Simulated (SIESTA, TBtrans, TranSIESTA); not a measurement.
## Transport through 1 layer of LiF(001) between Ag(100) leads, first of a series

Aim: the trend of the conductance over a series that starts from 1 layer of LiF(001) between Ag(100) leads. The current runs along the third cell vector; the first and last atoms are layers of the leads.

Calculated with SIESTA 5.4.2, TranSIESTA 5.4.2 and TBtrans 5.4.2; PBE, numerical atomic orbitals (DZP), PseudoDojo norm-conserving files converted to PSML; Green functions with half-infinite leads, in the first sound run; inputs show where later runs differ.

Report form: the programs' logs are mostly left out.

## 1. The structure

The cell holds 15 atoms: 13 Ag, 1 F and 1 Li. Its edges and angles: a = 2.934 Å, b = 2.934 Å, c = 30.300 Å, α = 90.0°, β = 90.0°, γ = 90.0°. Regions: left electrode layer, 4 atoms (4 Ag); scattering region, 7 atoms (5 Ag, 1 F and 1 Li); right electrode layer, 4 atoms (4 Ag). The structure's axis is c.

As a file:

```xyz
15
Lattice="2.9345 0.0000 0.0000 0.0000 2.9345 0.0000 0.0000 0.0000 30.3000" Properties=species:S:1:pos:R:3 pbc="T T T"
Ag    0.0000    0.0000    1.0375
Ag    1.4672    1.4672    3.1125
Ag    0.0000    0.0000    5.1875
Ag    1.4672    1.4672    7.2625
Ag    0.0000    0.0000    9.3375
Ag    1.4672    1.4672   11.4125
F     1.4672    1.4672   14.1125
Li    0.0000    0.0000   14.1125
Ag    1.4672    1.4672   16.8125
Ag    0.0000    0.0000   18.8875
Ag    1.4672    1.4672   20.9625
Ag    0.0000    0.0000   23.0375
Ag    1.4672    1.4672   25.1125
Ag    0.0000    0.0000   27.1875
Ag    1.4672    1.4672   29.2625
```

## 2. The electrode

First the electrode alone: a periodic run of one principal layer, saved for the self-energies. Its Fermi level is the reference for all that follows.

ELEC.fdf

```
SystemLabel ELEC
NumberOfAtoms 4
NumberOfSpecies 3
%block ChemicalSpeciesLabel
  1 47 Ag
  2 9 F
  3 3 Li
%endblock ChemicalSpeciesLabel
LatticeConstant 1.0 Ang
%block LatticeVectors
  2.934493 0.000000 0.000000
  0.000000 2.934493 0.000000
  0.000000 0.000000 8.300000
%endblock LatticeVectors
AtomicCoordinatesFormat Ang
%block AtomicCoordinatesAndAtomicSpecies
  0.000000 0.000000 1.037500 1
  1.467247 1.467247 3.112500 1
  0.000000 0.000000 5.187500 1
  1.467247 1.467247 7.262500 1
%endblock AtomicCoordinatesAndAtomicSpecies
XC.Functional GGA
XC.Authors PBE
PAO.BasisSize DZP
PAO.EnergyShift 0.01 Ry
PAO.SplitNorm 0.15
Mesh.Cutoff 300 Ry
ElectronicTemperature 300 K
Spin non-polarized
MaxSCFIterations 200
SCF.MustConverge true
SCF.DM.Tolerance 0.0001
SCF.H.Tolerance 0.001 eV
SCF.Mixer.Method Pulay
SCF.Mixer.Weight 0.05
SCF.Mixer.History 10
WriteMullikenPop 1
PAO.Polarization.NonPerturbative true
%block kgrid.MonkhorstPack
  10 0 0 0.0
  0 10 0 0.0
  0 0 12 0.0
%endblock kgrid.MonkhorstPack
Diag.ParallelOverK true
TS.HS.Save true
TS.DE.Save true
```

The run is started by

```bash
$ OMP_NUM_THREADS=1 mpirun -n 8 siesta ELEC.fdf > s0.lead.out
```

The job ended after 9.9 s (8 MPI ranks of Arm Neoverse V1, shared host; peak memory 1.4 GiB).

This step gave:

| Item | Value |
| --- | --- |
| free energy | -16868.5318 eV |
| Fermi energy | -2.115 eV |
| orbitals | 76 |
| largest coupling past the next principal layer | 0 eV |

SIESTA lists orbital radii in bohr. The longest on the lead's atoms, 6.90 bohr, is 3.65 Å, so two such orbitals overlap up to 7.30 Å; the nearest atoms of layers two apart are 10.58 Å apart. The projectors of the pseudopotentials let the Hamiltonian reach a little farther than the overlap.

The open system couples each principal layer to its neighbours alone. The stored Hamiltonian has no element past the next layer.

## 3. Self-consistent junction, 0 V, 15 atoms, case layers 1

This step: PBE, numerical atomic orbitals (DZP), PseudoDojo norm-conserving files converted to PSML; open system by non-equilibrium Green functions (TranSIESTA 5.4.2).

Now the junction itself. A periodic cycle gives a start, then the density is found from Green functions with open boundaries, summed on a complex contour that starts below the deepest valence shell.

DEV.fdf

```
SystemLabel DEV
NumberOfAtoms 15
NumberOfSpecies 3
%block ChemicalSpeciesLabel
  1 47 Ag
  2 9 F
  3 3 Li
%endblock ChemicalSpeciesLabel
LatticeConstant 1.0 Ang
%block LatticeVectors
  2.934493 0.000000 0.000000
  0.000000 2.934493 0.000000
  0.000000 0.000000 30.300000
%endblock LatticeVectors
AtomicCoordinatesFormat Ang
%block AtomicCoordinatesAndAtomicSpecies
  0.000000 0.000000 1.037500 1
  1.467247 1.467247 3.112500 1
  0.000000 0.000000 5.187500 1
  1.467247 1.467247 7.262500 1
  0.000000 0.000000 9.337500 1
  1.467247 1.467247 11.412500 1
  1.467247 1.467247 14.112500 2
  0.000000 0.000000 14.112500 3
  1.467247 1.467247 16.812500 1
  0.000000 0.000000 18.887500 1
  1.467247 1.467247 20.962500 1
  0.000000 0.000000 23.037500 1
  1.467247 1.467247 25.112500 1
  0.000000 0.000000 27.187500 1
  1.467247 1.467247 29.262500 1
%endblock AtomicCoordinatesAndAtomicSpecies
XC.Functional GGA
XC.Authors PBE
PAO.BasisSize DZP
PAO.EnergyShift 0.01 Ry
PAO.SplitNorm 0.15
Mesh.Cutoff 300 Ry
ElectronicTemperature 300 K
Spin non-polarized
MaxSCFIterations 200
SCF.MustConverge true
SCF.DM.Tolerance 0.002
SCF.H.Tolerance 0.03 eV
TS.SCF.DM.Tolerance 0.0001
TS.SCF.H.Tolerance 2.205e-04 Ry
SCF.Mixer.Method Pulay
SCF.Mixer.Weight 0.05
SCF.Mixer.History 10
WriteMullikenPop 1
PAO.Polarization.NonPerturbative true
%block kgrid.MonkhorstPack
  10 0 0 0.0
  0 10 0 0.0
  0 0 2 0.0
%endblock kgrid.MonkhorstPack
%block TS.Elecs
  Left
  Right
%endblock TS.Elecs
%block TS.Elec.Left
  HS ELEC.TSHS
  DM-init bulk
  chemical-potential Left
  semi-inf-direction -A3
  electrode-position 1
  bulk true
  Eta 0.0001 eV
  Out-of-core true
  tbt.Out-of-core false
%endblock TS.Elec.Left
%block TS.Elec.Right
  HS ELEC.TSHS
  DM-init bulk
  chemical-potential Right
  semi-inf-direction +A3
  electrode-position end -1
  bulk true
  Eta 0.0001 eV
  Out-of-core true
  tbt.Out-of-core false
%endblock TS.Elec.Right
%block TS.ChemPots
  Left
  Right
%endblock TS.ChemPots
%block TS.ChemPot.Left
  mu V/2
  contour.eq
    begin
      C-Left
      T-Left
    end
%endblock TS.ChemPot.Left
%block TS.Contour.C-Left
  part circle
  from -110.0 eV + V/2 to -10 kT + V/2
  points 40
  method g-legendre
%endblock TS.Contour.C-Left
%block TS.Contour.T-Left
  part tail
  from prev to inf
  points 10
  method g-fermi
%endblock TS.Contour.T-Left
%block TS.ChemPot.Right
  mu -V/2
  contour.eq
    begin
      C-Right
      T-Right
    end
%endblock TS.ChemPot.Right
%block TS.Contour.C-Right
  part circle
  from -110.0 eV - V/2 to -10 kT - V/2
  points 40
  method g-legendre
%endblock TS.Contour.C-Right
%block TS.Contour.T-Right
  part tail
  from prev to inf
  points 10
  method g-fermi
%endblock TS.Contour.T-Right
TS.Elecs.Neglect.Principal true
TS.Contours.Eq.Pole 2.5 eV
%block TS.Contours.nEq
  neq
%endblock TS.Contours.nEq
%block TS.Contour.nEq.neq
  part line
  from -|V|/2 - 5 kT to |V|/2 + 5 kT
  delta 0.02 eV
  method mid-rule
%endblock TS.Contour.nEq.neq
Diag.ParallelOverK true
SaveElectrostaticPotential true
DM.UseSaveDM true
SolutionMethod transiesta
TS.Voltage 0 eV
TS.SCF.dQ.Converge false
TS.Contours.nEq.Eta 0.005 eV
```

The run is started by

```bash
$ OMP_NUM_THREADS=1 mpirun -n 8 siesta DEV.fdf > s0.scf0.out
```

Elapsed: 2 min, on 8 MPI ranks; peak memory 1.7 GiB.

Numbers from this step:

```
orbitals                         : 266
excess charge of the open region : 0.00108 e
```

The open region is not held to a fixed charge; it ends 0.0011 electron over neutrality, which is small.

## 4. T(E) at 0 V, 15 atoms, case layers 1

This step: PBE, numerical atomic orbitals (DZP), PseudoDojo norm-conserving files converted to PSML; open system by non-equilibrium Green functions (TBtrans 5.4.2).

T(E) comes from the Green function of the saved Hamiltonian with both leads attached, energy by energy.

TBT.fdf

```
TS.Voltage 0 eV
%block TBT.k
  18 0 0 0.0
  0 18 0 0.0
  0 0 1 0.0
%endblock TBT.k
%block TBT.Contour.line
  from -1.02 eV to 1.02 eV
  delta 0.04 eV
  method mid-rule
%endblock TBT.Contour.line
TBT.T.Bulk true
TBT.DOS.Gf true
TBT.T.Eig 0
TBT.Elecs.Eta 0.0001 eV
%include DEV.fdf
```

The run is started by

```bash
$ OMP_NUM_THREADS=1 mpirun -n 8 tbtrans TBT.fdf > s0.tbt0.out
```

Run time: 66 s. Hardware: 8 MPI ranks; peak memory 0.33 GiB.

Numbers from this step:

| Property | Result |
| --- | --- |
| transmission at the Fermi level | 0.07596 |
| open channels of the lead | 0.9041 |
| conductance | 0.07599 G₀ |
| conductance per area | 6.84e13 S/m² |
| thermopower | -1.898 μV/K |

One spin. The transmission by energy, zero at the Fermi level:

```csv
energy (eV),transmission
-1.000,0.0643
-0.920,0.0647
-0.880,0.0650
-0.800,0.0655
-0.720,0.0661
-0.640,0.0668
-0.600,0.0672
-0.520,0.0681
-0.440,0.0692
-0.360,0.0703
-0.320,0.0709
-0.240,0.0721
-0.160,0.0734
-0.120,0.0739
-0.040,0.0752
0.000,0.0760
0.040,0.0768
0.120,0.0785
0.160,0.0795
0.240,0.0815
0.320,0.0837
0.360,0.0846
0.440,0.0851
0.520,0.0874
0.600,0.0901
0.640,0.0917
0.720,0.0949
0.800,0.0972
0.880,0.102
0.920,0.104
1.000,0.112
```

At the mean Fermi level; k in fractions of b1, b2. Transmission by k, the first 40 of 164 rows:

```
      k1       k2    weight         t
 -0.4444        0  0.006173  0.002674
 -0.3889        0  0.006173   0.01842
 -0.3333        0  0.006173   0.06572
 -0.2778        0  0.006173    0.1224
 -0.2222        0  0.006173    0.1865
 -0.1667        0  0.006173    0.2598
 -0.1111        0  0.006173    0.3387
-0.05556        0  0.006173    0.4067
       0        0  0.003086    0.4349
     0.5        0  0.003086   3.65e-8
 -0.4444  0.05556  0.006173   0.00201
 -0.3889  0.05556  0.006173   0.01732
 -0.3333  0.05556  0.006173   0.06212
 -0.2778  0.05556  0.006173    0.1157
 -0.2222  0.05556  0.006173    0.1759
 -0.1667  0.05556  0.006173    0.2443
 -0.1111  0.05556  0.006173    0.3177
-0.05556  0.05556  0.006173    0.3807
       0  0.05556  0.006173    0.4067
 0.05556  0.05556  0.006173    0.3807
  0.1111  0.05556  0.006173    0.3177
  0.1667  0.05556  0.006173    0.2443
  0.2222  0.05556  0.006173    0.1759
  0.2778  0.05556  0.006173    0.1157
  0.3333  0.05556  0.006173   0.06212
  0.3889  0.05556  0.006173   0.01732
  0.4444  0.05556  0.006173   0.00201
     0.5  0.05556  0.006173   2.33e-6
 -0.4444   0.1111  0.006173   9.26e-4
 -0.3889   0.1111  0.006173   0.01458
 -0.3333   0.1111  0.006173    0.0531
 -0.2778   0.1111  0.006173   0.09906
 -0.2222   0.1111  0.006173    0.1495
 -0.1667   0.1111  0.006173    0.2061
 -0.1111   0.1111  0.006173    0.2664
-0.05556   0.1111  0.006173    0.3177
       0   0.1111  0.006173    0.3387
 0.05556   0.1111  0.006173    0.3177
  0.1111   0.1111  0.006173    0.2664
  0.1667   0.1111  0.006173    0.2061
```

Mulliken DOS an atom, one spin over height of the atomic layer and energy from the Fermi level.

Ten even steps from '0' (0.017 states/eV) to '9' (0.165 states/eV), each cell a mean:
```
680876
580766
570766
580866
580767
570766
570756
580766
570766
570766
570766
570766
680877
680877
780888
780889
670779
470656
460655
560655
570755
570766
```
Columns: height of the atomic layer (Å) from 9.34 to 21.0 (not evenly spaced); rows upwards: energy from the Fermi level (eV) from -1 to 1.

One spin. Open channels of the lead against energy, zero at the Fermi level:

```
energy (eV)  open channels of the lead
     -1.000                      0.793
     -0.920                      0.793
     -0.880                      0.793
     -0.800                      0.793
     -0.720                      0.818
     -0.640                      0.818
     -0.600                      0.818
     -0.520                      0.867
     -0.440                      0.867
     -0.360                      0.892
     -0.320                      0.892
     -0.240                      0.904
     -0.160                      0.929
     -0.120                      0.929
     -0.040                      0.904
      0.000                      0.904
      0.040                      0.904
      0.120                      0.929
      0.160                      0.929
      0.240                      0.929
      0.320                      0.953
      0.360                      0.953
      0.440                      0.953
      0.520                      0.953
      0.600                      0.966
      0.640                      0.990
      0.720                      0.966
      0.800                      0.966
      0.880                      0.966
      0.920                      0.978
      1.000                       1.00
```

One spin; device region. Density of states, device against energy, zero at the Fermi level; read off at these points:

| energy (eV) | density of states, device (states/eV) |
| --- | --- |
| -1.000 | 0.599 |
| -0.920 | 0.589 |
| -0.880 | 0.581 |
| -0.800 | 0.564 |
| -0.720 | 0.555 |
| -0.640 | 0.557 |
| -0.600 | 0.554 |
| -0.520 | 0.726 |
| -0.440 | 0.744 |
| -0.360 | 0.762 |
| -0.320 | 0.738 |
| -0.240 | 0.686 |
| -0.160 | 0.693 |
| -0.120 | 0.678 |
| -0.040 | 0.640 |
| 0.000 | 0.633 |
| 0.040 | 0.626 |
| 0.120 | 0.639 |
| 0.160 | 0.639 |
| 0.240 | 0.630 |
| 0.320 | 0.633 |
| 0.360 | 0.629 |
| 0.440 | 0.616 |
| 0.520 | 0.623 |
| 0.600 | 0.654 |
| 0.640 | 0.688 |
| 0.720 | 0.665 |
| 0.800 | 0.641 |
| 0.880 | 0.660 |
| 0.920 | 0.670 |
| 1.000 | 0.711 |

The conductance is 0.0760 G0. The thermopower is negative, since T(E) rises through the Fermi level. By hand: With G0 = 2e²/h = 77.48 µS, G = 0.0760 × 77.48 µS = 5.89 µS, a resistance of 170 kΩ a cell. Mott's formula S = −(π²k²T/3e) d ln T/dE has the factor 7.33 µV/K × eV at 300 K; T(−0.05 eV) = 0.07499 and T(+0.05 eV) = 0.07698 give a slope of 0.262 per eV and S ≈ -1.92 µV/K, against -1.90 from the full integral. Per area that is a resistance of 0.0146 Ω µm², or 13.4 fΩ m² once the contact resistance of the lead's 0.9070 channels (thermal mean) is taken off.

## 5. The junction at zero bias, 16 atoms, case layers 2

This step: PBE, numerical atomic orbitals (DZP), PseudoDojo norm-conserving files converted to PSML; open system by non-equilibrium Green functions (TranSIESTA 5.4.2).

System of this step: 2 layers of LiF(001) between Ag(100) leads. The cell holds 16 atoms: 12 Ag, 2 F and 2 Li. Cell: a = 2.934 Å, b = 2.934 Å, c = 30.275 Å, α = 90.0°, β = 90.0°, γ = 90.0°. Regions: left electrode layer, 4 atoms (4 Ag); scattering region, 8 atoms (4 Ag, 2 F and 2 Li); right electrode layer, 4 atoms (4 Ag). The structure's axis is c.

Changed here: layers 2.

Edit DEV.fdf of step 3 so:

```diff
@@ -1,3 +1,3 @@
 SystemLabel DEV
-NumberOfAtoms 15
+NumberOfAtoms 16
 NumberOfSpecies 3
@@ -12,3 +12,3 @@
   0.000000 2.934493 0.000000
-  0.000000 0.000000 30.300000
+  0.000000 0.000000 30.275000
 %endblock LatticeVectors
@@ -24,9 +24,10 @@
   0.000000 0.000000 14.112500 3
-  1.467247 1.467247 16.812500 1
-  0.000000 0.000000 18.887500 1
-  1.467247 1.467247 20.962500 1
-  0.000000 0.000000 23.037500 1
-  1.467247 1.467247 25.112500 1
-  0.000000 0.000000 27.187500 1
-  1.467247 1.467247 29.262500 1
+  0.000000 0.000000 16.162500 2
+  1.467247 1.467247 16.162500 3
+  0.000000 0.000000 18.862500 1
+  1.467247 1.467247 20.937500 1
+  0.000000 0.000000 23.012500 1
+  1.467247 1.467247 25.087500 1
+  0.000000 0.000000 27.162500 1
+  1.467247 1.467247 29.237500 1
 %endblock AtomicCoordinatesAndAtomicSpecies
```

The run is started by

```bash
$ OMP_NUM_THREADS=1 mpirun -n 8 siesta DEV.fdf > s1.scf0.out
```

The job ended after 2 min (8 MPI ranks; peak memory 1.7 GiB).

The open region is not held to a fixed charge; it ends 0.0026 electron under neutrality, which is small.

## 6. T(E) at 0 V, 16 atoms, case layers 2

This step: PBE, numerical atomic orbitals (DZP), PseudoDojo norm-conserving files converted to PSML; open system by non-equilibrium Green functions (TBtrans 5.4.2).

TBT.fdf is that of step 4.

The run is started by

```bash
$ OMP_NUM_THREADS=1 mpirun -n 8 tbtrans TBT.fdf > s1.tbt0.out
```

Wall time 65 s (8 MPI ranks); peak memory 0.34 GiB.

One spin. Table of transmission by energy, zero at the Fermi level:

energy (eV), transmission and a bar from the least value:
```
   -1.000    0.00114 
   -0.920    0.00115 
   -0.880    0.00115 
   -0.800    0.00116 
   -0.720    0.00118 #
   -0.640    0.00119 #
   -0.600    0.00120 #
   -0.520    0.00123 #
   -0.440    0.00126 ##
   -0.360    0.00128 ##
   -0.320    0.00130 ###
   -0.240    0.00134 ###
   -0.160    0.00138 ####
   -0.120    0.00140 ####
   -0.040    0.00145 #####
    0.000    0.00148 #####
    0.040    0.00150 ######
    0.120    0.00157 #######
    0.160    0.00160 ########
    0.240    0.00168 #########
    0.320    0.00176 ##########
    0.360    0.00181 ###########
    0.440    0.00191 #############
    0.520    0.00202 ##############
    0.600    0.00212 ################
    0.640    0.00216 #################
    0.720    0.00227 ##################
    0.800    0.00237 ####################
    0.880    0.00258 ########################
    0.920    0.00271 ##########################
    1.000    0.00298 ##############################
```

The conductance is 0.00148 G0, 0.019 times that of the case layers 1. The thermopower is negative, since T(E) rises through the Fermi level. Per area that is a resistance of 0.752 Ω µm².

## 7. The junction at zero bias, 19 atoms, case layers 3

This step: PBE, numerical atomic orbitals (DZP), PseudoDojo norm-conserving files converted to PSML; open system by non-equilibrium Green functions (TranSIESTA 5.4.2).

System of this step: 3 layers of LiF(001) between Ag(100) leads. The cell holds 19 atoms: 13 Ag, 3 F and 3 Li. Cell: a = 2.934 Å, b = 2.934 Å, c = 34.400 Å, α = 90.0°, β = 90.0°, γ = 90.0°. Regions: left electrode layer, 4 atoms (4 Ag); scattering region, 11 atoms (5 Ag, 3 F and 3 Li); right electrode layer, 4 atoms (4 Ag). The structure's axis is c.

Changed here: layers 3.

Edit DEV.fdf of step 5 so:

```diff
@@ -1,3 +1,3 @@
 SystemLabel DEV
-NumberOfAtoms 16
+NumberOfAtoms 19
 NumberOfSpecies 3
@@ -12,3 +12,3 @@
   0.000000 2.934493 0.000000
-  0.000000 0.000000 30.275000
+  0.000000 0.000000 34.400000
 %endblock LatticeVectors
@@ -26,8 +26,11 @@
   1.467247 1.467247 16.162500 3
-  0.000000 0.000000 18.862500 1
-  1.467247 1.467247 20.937500 1
-  0.000000 0.000000 23.012500 1
-  1.467247 1.467247 25.087500 1
-  0.000000 0.000000 27.162500 1
-  1.467247 1.467247 29.237500 1
+  1.467247 1.467247 18.212500 2
+  0.000000 0.000000 18.212500 3
+  1.467247 1.467247 20.912500 1
+  0.000000 0.000000 22.987500 1
+  1.467247 1.467247 25.062500 1
+  0.000000 0.000000 27.137500 1
+  1.467247 1.467247 29.212500 1
+  0.000000 0.000000 31.287500 1
+  1.467247 1.467247 33.362500 1
 %endblock AtomicCoordinatesAndAtomicSpecies
```

The run is started by

```bash
$ OMP_NUM_THREADS=1 mpirun -n 8 siesta DEV.fdf > s2.scf0.out
```

Run time: 2.8 min. Hardware: 8 MPI ranks; peak memory 1.8 GiB.

The open region is not held to a fixed charge; it ends 6.4e-4 electron over neutrality, which is small.

## 8. T(E) at 0 V, 19 atoms, case layers 3

This step: PBE, numerical atomic orbitals (DZP), PseudoDojo norm-conserving files converted to PSML; open system by non-equilibrium Green functions (TBtrans 5.4.2).

TBT.fdf is that of step 6.

The run is started by

```bash
$ OMP_NUM_THREADS=1 mpirun -n 8 tbtrans TBT.fdf > s2.tbt0.out
```

Elapsed: 68 s, on 8 MPI ranks; peak memory 0.34 GiB.

One spin. Table of transmission by energy, zero at the Fermi level:

energy (eV), transmission and a bar from the least value:
```
   -1.000    0.00005 
   -0.920    0.00005 
   -0.880    0.00005 
   -0.800    0.00005 
   -0.720    0.00005 
   -0.640    0.00005 
   -0.600    0.00005 
   -0.520    0.00005 
   -0.440    0.00005 #
   -0.360    0.00005 ##
   -0.320    0.00006 ##
   -0.240    0.00006 ##
   -0.160    0.00006 ##
   -0.120    0.00006 ##
   -0.040    0.00006 ###
    0.000    0.00006 ###
    0.040    0.00006 ####
    0.120    0.00006 ####
    0.160    0.00006 #####
    0.240    0.00007 ######
    0.320    0.00007 #######
    0.360    0.00007 ########
    0.440    0.00008 ########
    0.520    0.00008 ##########
    0.600    0.00009 ############
    0.640    0.00009 #############
    0.720    0.00010 ################
    0.800    0.00011 ##################
    0.880    0.00012 ######################
    0.920    0.00012 ########################
    1.000    0.00014 ##############################
```

The conductance is 6.0e-5 G0, 7.8e-4 times that of the case layers 1. The thermopower is negative, since T(E) rises through the Fermi level. Per area that is a resistance of 18.7 Ω µm².

(Part 1 of 2 ends here.)

[Logs are printed without paths, hosts, clocks, repeated set-up lines and the standing remarks that a program may print on its own settings, such as how far it seeks lower states.]

[Hosts, paths, dates, database ids (printed as entryN), source tags and the programs' standing remarks are cut or masked in the printed files.]
